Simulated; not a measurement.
# Structural relaxation of random alloy of the zinc-blende GaP-InP line, x = 0.25 (64 atoms), part 2 of 2

Aim: bring random alloy of the zinc-blende GaP-InP line, x = 0.25 (64 atoms) to a nearby minimum of the energy and see what moves.

Kohn-Sham DFT, PBE, PAW (set soft_2), plane waves.

The cell: 24 Ga, 32 P and 8 In. The host structure and its lattice constant were typed by rule, without a check against the phase diagram. Only the Γ point is sampled in the main run, in a cell whose shortest periodic width is 11 Å.

So far. Step 6 (K-mesh 2×2×2): Forces differ from those of the single point at the relaxed geometry by 8.7 meV/Å r.m.s.; the energy by -70 meV/atom, the pressure by -0.25 GPa and the gap by +0.013 eV. It took 5.1 min and 8 cycles; the reference's time can't be set against it, since the two runs asked for unlike analyses. Step 7 (Functional HSE06): Forces differ from those of the single point at the relaxed geometry by 20 meV/Å r.m.s.; the pressure by -1.9 GPa and the gap by +0.92 eV.

### 7. Functional HSE06 (continued)

Löwdin charges by element (they lack the spilled electrons, 0.024 e an atom on average):

```
element  coordination  atoms  mean charge (e)  spread   least     most
     Ga           all     24            0.125  0.0058   0.115    0.136
     In           all      8            0.360  0.0039   0.354    0.365
      P           all     32           -0.137  0.0572  -0.259  -0.0716
```

Charge against the make-up of the first shell:

| In neighbours of P | atoms | mean charge (e) |
| --- | --- | --- |
| 0 | 11 | -0.075 |
| 1 | 13 | -0.137 |
| 2 | 5 | -0.197 |
| 3 | 3 | -0.258 |

States in the cell by windows of 1 eV, zero at the Fermi level; the larger projections on atomic orbitals stand beside the total:

```csv
from (eV),to (eV),total,P p,Ga p,Ga s,In p,P s
-14,-13,11.9,0.5,2.1,2.4,0.6,5.6
-13,-12,31.6,1.0,5.8,4.1,1.7,17.0
-12,-11,18.5,0.0,4.3,0.0,1.3,12.2
-11,-9,0.0,0.0,0.0,0.0,0.0,0.0
-9,-8,5.8,2.7,0.0,2.9,0.0,0.0
-8,-7,20.2,9.4,1.4,6.8,0.4,0.4
-7,-6,24.0,10.9,2.1,5.0,0.5,2.6
-6,-5,0.2,0.1,0.0,0.0,0.0,0.0
-5,-4,59.7,35.0,13.4,2.9,3.7,2.5
-4,-3,12.1,8.1,3.0,0.0,0.9,0.0
-3,-2,53.8,39.6,10.8,0.0,2.8,0.0
-2,-1,13.4,10.8,1.0,0.0,1.4,0.0
-1,0,2.8,2.4,0.2,0.0,0.1,0.0
0,1,1.1,0.0,0.1,0.5,0.0,0.4
1,2,24.1,3.6,5.5,4.9,1.7,4.4
2,3,29.5,6.1,7.9,4.4,2.9,2.9
3,4,21.4,4.1,6.1,1.9,2.5,2.6
4,5,40.0,12.8,10.5,3.4,4.3,0.2
```

Between -19 and -14 eV lie 322 more states.

The levels nearest the highest filled one (over half full), pooled over k-points and spins:

```csv
level less the highest filled one (eV),occupation
-0.920,2
-0.888,2
-0.857,2
-0.0139,2
-0.0072,2
0,2
1.99,0
2.17,0
2.23,0
2.28,0
2.30,0
2.35,0
```

### 8. Functional r2SCAN (500 eV)

The meta-GGA r2SCAN uses the kinetic energy density as well as the density and its gradient. Besides, the cutoff goes from 420 to 500 eV.

This step: Kohn-Sham DFT, r2SCAN, PAW (set soft_2), plane waves.

input.yaml reads:

```yaml
crystal:
  lattice:
    - [11.24756, -0.00044, -0.00137]
    - [-0.00044, 11.2564, -0.00066]
    - [-0.00137, -0.00066, 11.25059]
  atoms:
    [... the 64 atom lines of step 5 ...]
kpoints:
  mp_grid: { grid: [1, 1, 1] }
hamiltonian:
  xc: r2scan
scf:
  occupations: { method: fermi_dirac, width: 0.025 }
output:
  forces: true
  stress: true
  populations: true
  dos:
    method: { smearing: { sigma: 0.08 } }
    de: 0.05
    projected: { site_lists: { Ga: [Ga], In: [In], P: [P] } }
  eigenvalues: true
```

Run with:

```bash
$ dft run input.yaml --threads 4 --pin off --max-ram 8192MiB --backend cpu --events-out ev --progress --plain --runs-dir out
```

It took 67 s on 4 threads of Arm Neoverse V1, shared host; peak memory 4.1 GiB; 4.3 min of CPU time.

Geometry and reference: those of the single point at the relaxed geometry.

Forces differ from those of the single point at the relaxed geometry by 9.5 meV/Å r.m.s.; the pressure by -2.2 GPa and the gap by +0.45 eV. It took 67 s and 9 cycles; the reference's time can't be set against it, since the two runs asked for unlike analyses.

### 9. Functional PBEsol

PBEsol restores the gradient expansion of exchange for slowly varying densities and usually gives shorter bonds in solids than PBE.

This step: Kohn-Sham DFT, PBEsol, PAW (set soft_2), plane waves.

Changes to input.yaml since step 8:

```diff
@@ -10,3 +10,3 @@
 hamiltonian:
-  xc: r2scan
+  xc: pbesol
 scf:
```

Wall time 27 s (4 threads); peak memory 1.8 GiB; 1.7 min of CPU time.

Geometry and reference: those of the single point at the relaxed geometry.

Forces differ from those of the single point at the relaxed geometry by 5.4 meV/Å r.m.s.; the pressure by -2.8 GPa and the gap by -0.084 eV.

### 10. All settings compared

Differences are against the single point at the relaxed geometry (Kohn-Sham DFT, PBE, PAW (set soft_2), plane waves), whose r.m.s. force component is 0.00277 eV/Å. Energies are set beside the reference only for runs with its functional, potentials and electron count. Times are for 4 threads of Arm Neoverse V1, shared host. The reference's time includes grids, which some other runs skip.

```
                       run  Δ force, r.m.s. (meV/Å)  Δ energy (meV/atom)  Δ pressure (GPa)  Δ gap (eV)  cycles     time  host memory (GiB)
                 reference                        -                    -                 -           -       8     31 s                1.8
              k-mesh 2×2×2                     8.68                -69.8            -0.253      0.0132       8  5.1 min                6.0
          functional HSE06                     19.7                    -             -1.88       0.917      23  7.8 min                4.0
functional r2SCAN (500 eV)                     9.48                    -             -2.20        0.45       9     67 s                4.1
         functional PBEsol                     5.36                    -             -2.78     -0.0836       8     27 s                1.8
```

### 11. Results

```json
{
 "energy change in the relaxation": "-44.94 meV/atom",
 "r.m.s. displacement": "0.108 Å",
 "largest displacement": "0.191 Å",
 "free energy per atom": "-2496.4970 eV/atom",
 "density": "4.177 g/cm³",
 "pressure": "0.0002108 GPa",
 "r.m.s. force component": "0.00277 eV/Å",
 "gap (highest filled to lowest empty level)": "1.077 eV",
 "wall time of the 7 DFT runs": "17 min"
}
```

In words: Relaxation lowers the energy by 44.9 meV/atom and moves atoms by 0.11 Å r.m.s.; the r.m.s. force component goes from 0.57 to 0.0028 eV/Å. Displacements are taken in the final cell, so they leave out its strain. By the final cutoffs no bond was broken or made. The cell grew by 0.2 % in volume. First to last step the energy falls by 2.876 eV, across changes of basis; the largest move, 0.19 Å, is that of P36, with 2 other atoms within 2 % of it. The P-In bonds change most in mean length: from 2.435 Å (spread 0.026) to 2.543 Å (spread 0.011). With the cutoffs above, all Ga atoms have 4, all In atoms have 4 and all P atoms have 4 bonded neighbours. Between filled and empty levels lie 1.08 eV (at Γ alone); a semilocal functional tends to put such gaps too low.

Among the changes of functional, dispersion, potentials or spin set against this reference, functional HSE06 moves the forces most, by 20 meV/Å r.m.s. The gap changes by +0.92 eV with HSE06.

[Logs are printed without paths, hosts, clocks, repeated set-up lines and the standing remarks that a program may print on its own settings, such as how far it seeks lower states.]

[Hosts, paths, dates, database ids (printed as entryN), source tags and the programs' standing remarks are cut or masked in the printed files.]
